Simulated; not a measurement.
# Gaps and decay in MgBr2/SnS2 stacks, part 5 of 5

How do the layer thicknesses change the gap of MgBr2/SnS2? The crystals are MgBr2 1T layers and SnS2 1T layers, on a common net of side 3.755 Å (-2.0 % and +2.0 % against typed lattice constants near PBE's). Layer spacings come from each crystal relaxed along the normal on that net, and the joins take the mean spacing. The stacks are then relaxed. The first steps treat the bulk crystals alone.

PBE+D3(BJ) DFT, plane waves, PAW files (the session's first sound run).

So far, gap on path (eV): step 3 (the bulk crystal and its band edges, strain -0.0196, crystal MgBr2 1T layers) 4.55; step 5 (the bulk crystal and its band edges, strain 0.0204, crystal SnS2 1T layers) 0.958; step 7 (band edges of the superlattice, atomic layers of each crystal 3×6) 1.33; step 10 (band edges of the superlattice, atomic layers of each crystal 12×12) 1.17.

## 12. Relaxation, stack MgBr2 9 / SnS2 3, atomic layers of each crystal 9×3

This step: PBE+D3(BJ) DFT, plane waves, PAW files.

System of this step: MgBr2 (9) / SnS2 (3). The cell holds 12 atoms: 6 Br, 3 Mg, 2 S and 1 Sn. Its edges and angles: a = 3.755 Å, b = 3.755 Å, c = 24.695 Å, α = 90.0°, β = 90.0°, γ = 120.0°. Regions: 0: MgBr2, 9 atoms (6 Br and 3 Mg); 1: SnS2, 3 atoms (2 S and 1 Sn). The structure's axis is c.

The stack is relaxed at a fixed cell, since the spacings at the joins were only estimated. The total length stays as laid.

input.yaml

```yaml
crystal:
  lattice:
    - [3.755, 0.0, 0.0]
    - [-1.8775, 3.2519253912, 0.0]
    - [0.0, 0.0, 24.6954261438]
  atoms:
    - { symbol: Br, position: [0.3333333333, 0.6666666667, 0.0] }
    - { symbol: Mg, position: [0.0, 0.0, 0.0621387267] }
    - { symbol: Br, position: [0.6666666667, 0.3333333333, 0.1242774535] }
    - { symbol: Br, position: [0.3333333333, 0.6666666667, 0.2567536668] }
    - { symbol: Mg, position: [0.0, 0.0, 0.3188923935] }
    - { symbol: Br, position: [0.6666666667, 0.3333333333, 0.3810311203] }
    - { symbol: Br, position: [0.3333333333, 0.6666666667, 0.5135073336] }
    - { symbol: Mg, position: [0.0, 0.0, 0.5756460603] }
    - { symbol: Br, position: [0.6666666667, 0.3333333333, 0.6377847871] }
    - { symbol: S, position: [0.3333333333, 0.6666666667, 0.7602705785] }
    - { symbol: Sn, position: [0.0, 0.0, 0.8188923935] }
    - { symbol: S, position: [0.6666666667, 0.3333333333, 0.8775142085] }
kpoints:
  mp_grid: { grid: [8, 8, 2] }
scf:
  occupations: { method: fixed }
  max_iter: 120
hamiltonian:
  xc: pbe
  dispersion: d3bj
output:
  eigenvalues: false
  forces: true
relax:
  f_tol: 0.02
  max_steps: 40
```

Run with:

```sh
dft run input.yaml --threads 4 --pin off --max-ram 10240MiB --backend cpu --events-out ev --progress --plain --runs-dir out
```

Numbers of over 12 decimals in the logs are rounded to 6 here.

The log of the run:

```text
[...]
Crystal: 12 atoms, lattice volume = 301.555 Å³
Basis set: ecut = 420 eV, 5939 PW (Γ), exchange–correlation on 54×54×360 points (8 copies of the dense FFT grid, shifted against one another)
Bands: 61, of which v1, the nominal top of the filled ones, is band 49 counted from 1 (48 counted from 0)
Symmetry: 12 space group operations
[...]
k-points: 20 of 128
[...]
- { symbol: Br, position: [0.333333, 0.666667, 0.256845] }
    - { symbol: Mg, position: [0, 0, 0.318892393525] }
    - { symbol: Br, position: [0.666667, 0.333333, 0.380940] }
    - { symbol: Br, position: [0.333333, 0.666667, 0.512019] }
    - { symbol: Mg, position: [0, 0, 0.574076] }
    - { symbol: Br, position: [0.666667, 0.333333, 0.636062] }
    - { symbol: S, position: [0.333333, 0.666667, 0.760286] }
    - { symbol: Sn, position: [0, 0, 0.818892] }
    - { symbol: S, position: [0.666667, 0.333333, 0.877499] }
[...]
[key lines of the parts left out:]
SCF converged after 6 iterations
Free energy (F): -30316.594617 eV
Fermi energy:    3.943224 eV
```

Wall time 9.9 s (4 threads of Intel Xeon Platinum 8488C (Sapphire Rapids), shared host); peak memory 0.97 GiB; 38 s of CPU time.

The steps of the relaxation:

| step | energy less that of the first step (eV) | largest force component (eV/Å) |
| --- | --- | --- |
| 1 | 0.0000 | 0.0362 |
| 2 | 0.0016 | 0.0606 |
| 3 | -0.0012 | 0.0032 |

Relaxation step 2 was tried and not accepted.

The run keeps the 12 symmetry operations that it works with, so distortions that break them were not tested.

The atoms that moved most (Å):

| atom | dx | dy | dz | length |
| --- | --- | --- | --- | --- |
| Br9 | 0.000 | 0.000 | -0.043 | 0.043 |
| Br1 | 0.000 | 0.000 | 0.043 | 0.043 |
| Mg2 | 0.000 | 0.000 | 0.039 | 0.039 |
| Mg8 | 0.000 | 0.000 | -0.039 | 0.039 |
| Br7 | 0.000 | 0.000 | -0.037 | 0.037 |
| Br3 | 0.000 | 0.000 | 0.037 | 0.037 |

Final coordinates:

```cif
data_structure
_symmetry_space_group_name_H-M 'P 1'
_symmetry_Int_Tables_number 1
_cell_length_a 3.7550
_cell_length_b 3.7550
_cell_length_c 24.6954
_cell_angle_alpha 90.000
_cell_angle_beta 90.000
_cell_angle_gamma 120.000
_cell_volume 301.56
loop_
_atom_site_label
_atom_site_type_symbol
_atom_site_fract_x
_atom_site_fract_y
_atom_site_fract_z
_atom_site_occupancy
Br1 Br 0.33333 0.66667 0.00172 1
Mg2 Mg 0.00000 0.00000 0.06371 1
Br3 Br 0.66667 0.33333 0.12577 1
Br4 Br 0.33333 0.66667 0.25685 1
Mg5 Mg 0.00000 0.00000 0.31889 1
Br6 Br 0.66667 0.33333 0.38094 1
Br7 Br 0.33333 0.66667 0.51202 1
Mg8 Mg 0.00000 0.00000 0.57408 1
Br9 Br 0.66667 0.33333 0.63606 1
S10 S 0.33333 0.66667 0.76029 1
Sn11 Sn 0.00000 0.00000 0.81889 1
S12 S 0.66667 0.33333 0.87750 1
```

The largest force component on a free atom ends at 0.0032 eV/Å.

## 13. Band edges of the superlattice, atomic layers of each crystal 9×3

This step: PBE DFT, plane waves, PAW files.

Another period, with its own band edges.

input.yaml

```yaml
crystal:
  lattice:
    - [3.755, 0.0, 0.0]
    - [-1.8775, 3.2519253912, 0.0]
    - [0.0, 0.0, 24.6954261438]
  atoms:
    - { symbol: Br, position: [0.3333333333, 0.6666666667, 0.0017226214] }
    - { symbol: Mg, position: [0.0, 0.0, 0.0637087841] }
    - { symbol: Br, position: [0.6666666667, 0.3333333333, 0.1257658003] }
    - { symbol: Br, position: [0.3333333333, 0.6666666667, 0.2568452146] }
    - { symbol: Mg, position: [0.0, 0.0, 0.3188923935] }
    - { symbol: Br, position: [0.6666666667, 0.3333333333, 0.3809395725] }
    - { symbol: Br, position: [0.3333333333, 0.6666666667, 0.5120189867] }
    - { symbol: Mg, position: [0.0, 0.0, 0.5740760029] }
    - { symbol: Br, position: [0.6666666667, 0.3333333333, 0.6360621656] }
    - { symbol: S, position: [0.3333333333, 0.6666666667, 0.7602857387] }
    - { symbol: Sn, position: [0.0, 0.0, 0.8188923935] }
    - { symbol: S, position: [0.6666666667, 0.3333333333, 0.8774990483] }
kpoints:
  mp_grid: { grid: [8, 8, 2] }
  band_path: { path: [VBM, CBM], npoints: 24 }
scf:
  occupations: { method: fixed }
  max_iter: 120
hamiltonian:
  xc: pbe
output:
  eigenvalues: true
  write_potential: true
  write_density: true
  volumetric_format: npy
```

The log of the run:

```text
[...]
Crystal: 12 atoms, lattice volume = 301.555 Å³
Basis set: ecut = 420 eV, 5939 PW (Γ)
Bands: 61, of which v1, the nominal top of the filled ones, is band 49 counted from 1 (48 counted from 0)
Symmetry: 12 space group operations
[...]
k-points: 20 of 128
[...]
--- Band table (eV; the first three rows and the last of 20) ---
  k-point 0: bands = [... 45 lower, 3.5634, 3.8060, 3.8060, 3.9182, 6.2346, 7.6209, 8.3637, 8.8179, ... 8 higher]
  k-point 1: bands = [... 45 lower, 3.5576, 3.8060, 3.8060, 3.8601, 6.2399, 7.6196, 8.3521, 8.8364, ... 8 higher]
  k-point 2: bands = [... 45 lower, 3.4661, 3.5058, 3.9198, 3.9328, 6.6724, 8.2885, 8.9135, 9.2962, ... 8 higher]
  k-point 19: bands = [... 45 lower, 2.8773, 2.9441, 3.5449, 3.7168, 6.6115, 9.5693, 9.7249, 9.9556, ... 8 higher]
[key lines of the parts left out:]
SCF converged after 7 iterations
Free energy (F): -30313.227078 eV
Fermi energy:    3.943136 eV
```

The job ended after 35 s (4 threads; peak memory 0.92 GiB; 2.2 min of CPU time).

The searched edges give 1.69 eV, against 1.70 eV on the mesh.

## 14. Minibands and complex bands along the stacking, atomic layers of each crystal 9×3

This step: PBE DFT, plane waves, PAW files; complex bands by layer matching along the plane's normal.

The whole cell is now the period, so open channels are minibands and Im kz is the decay through the stack.

input.yaml, as its differences from that of step 13:

```diff
@@ -20,3 +20,2 @@
   mp_grid: { grid: [8, 8, 2] }
-  band_path: { path: [VBM, CBM], npoints: 24 }
 scf:
@@ -28,4 +27,6 @@
   eigenvalues: true
-  write_potential: true
-  write_density: true
-  volumetric_format: npy
+  transmission:
+    leads: [[0, 0]]
+    kpoints: [[0.0, 0.0], [-0.5, 0.0]]
+    e_range: [-1.5, 3.19]
+    de: 0.07
```

The log of the run:

```text
[...]
Crystal: 12 atoms, lattice volume = 301.555 Å³
Basis set: ecut = 420 eV, 5939 PW (Γ)
Bands: 61, of which v1, the nominal top of the filled ones, is band 49 counted from 1 (48 counted from 0)
Symmetry: 12 space group operations
[...]
k-points: 20 of 128
[...]
k-point 2: bands = [... 45 lower, 3.4661, 3.5058, 3.9198, 3.9328, 6.6724, 8.2885, 8.9135, 9.2962, ... 8 higher]
  k-point 19: bands = [... 45 lower, 2.8773, 2.9441, 3.5449, 3.7168, 6.6115, 9.5693, 9.7249, 9.9556, ... 8 higher]
--- Transmission ---
  basis      : 109 plane waves across, 42 finite elements along
  points     : 2, as listed
[...]
channels       : 0.000000e0 a spin
[...]
slowest decay  : 0.2222 /Å at (0.0000, 0.0000)
[key lines of the parts left out:]
SCF converged after 7 iterations
Free energy (F): -30313.227078 eV
Fermi energy:    3.943136 eV
```

The job ended after 18 s (4 threads; peak memory 0.93 GiB).

Lower lead, k parallel (0, 0); values up to 0.7298 1/Å, a degenerate pair printed once or twice; energies at which all values exceed this have no row. The Im kz of the slowest decaying states by energy, zero at the highest filled level on the SCF mesh:

| energy (eV) | decay 1 (Å⁻¹) | decay 2 (Å⁻¹) |
| --- | --- | --- |
| -1.50 | 0.0262 | - |
| -1.36 | - | - |
| -1.22 | 0.729 | - |
| -1.15 | 0.685 | - |
| -1.01 | 0.0267 | 0.580 |
| -0.87 | 0.0295 | 0.428 |
| -0.73 | 0.0911 | - |
| -0.59 | 0.0158 | 0.209 |
| -0.52 | 0.0366 | 0.0519 |
| -0.38 | 0.0765 | - |
| -0.24 | 0.0790 | 0.330 |
| -0.10 | 0.0376 | 0.399 |
| -0.03 | 0.481 | - |
| 0.04 | 0.0840 | 0.534 |
| 0.18 | 0.134 | 0.612 |
| 0.25 | 0.15 | 0.642 |
| 0.39 | 0.174 | 0.693 |
| 0.53 | 0.192 | - |
| 0.67 | 0.207 | - |
| 0.81 | 0.218 | - |
| 0.88 | 0.222 | - |
| 1.02 | 0.230 | - |
| 1.16 | 0.235 | - |
| 1.30 | 0.238 | - |
| 1.44 | 0.240 | - |
| 1.51 | 0.239 | - |
| 1.65 | 0.237 | - |
| 1.79 | 0.232 | - |
| 1.93 | 0.222 | - |
| 2.07 | 0.205 | - |
| 2.21 | 0.168 | - |
| 2.28 | 0.0952 | - |
| 2.42 | 0.185 | - |
| 2.56 | 0.214 | - |
| 2.70 | 0.230 | - |
| 2.84 | 0.239 | - |
| 2.91 | 0.242 | - |
| 3.05 | 0.245 | - |
| 3.19 | 0.246 | - |

At +0.88 eV, the grid energy nearest the filling level (the middle of the gap on the SCF mesh), the slowest state at the listed wavevectors decays with κ = 0.222 Å⁻¹, its amplitude falling by e over 4.5 Å.

## 15. Summary of results

```yaml
gap_3_6_layers: 1.33 eV
gap_12_12_layers: 1.17 eV
gap_9_3_layers: 1.69 eV
least_decay_at_plus_0p66_ev_listed_points_3_6_layers: 0.158 Å⁻¹
least_decay_at_plus_0p60_ev_listed_points_12_12_layers: 0.190 Å⁻¹
least_decay_at_plus_0p88_ev_listed_points_9_3_layers: 0.222 Å⁻¹
```

**Reading.** The gap is smallest for 12+12 layers and largest for 9+3, a spread of 0.52 eV (1.17 to 1.69 eV). Both layers differ between these two. A semilocal functional narrows gaps.

[Logs are printed without paths, hosts, clocks, repeated set-up lines and the standing remarks that a program may print on its own settings, such as how far it seeks lower states.]

[Hosts, paths, dates, database ids (printed as entryN), source tags and the programs' standing remarks are cut or masked in the printed files.]
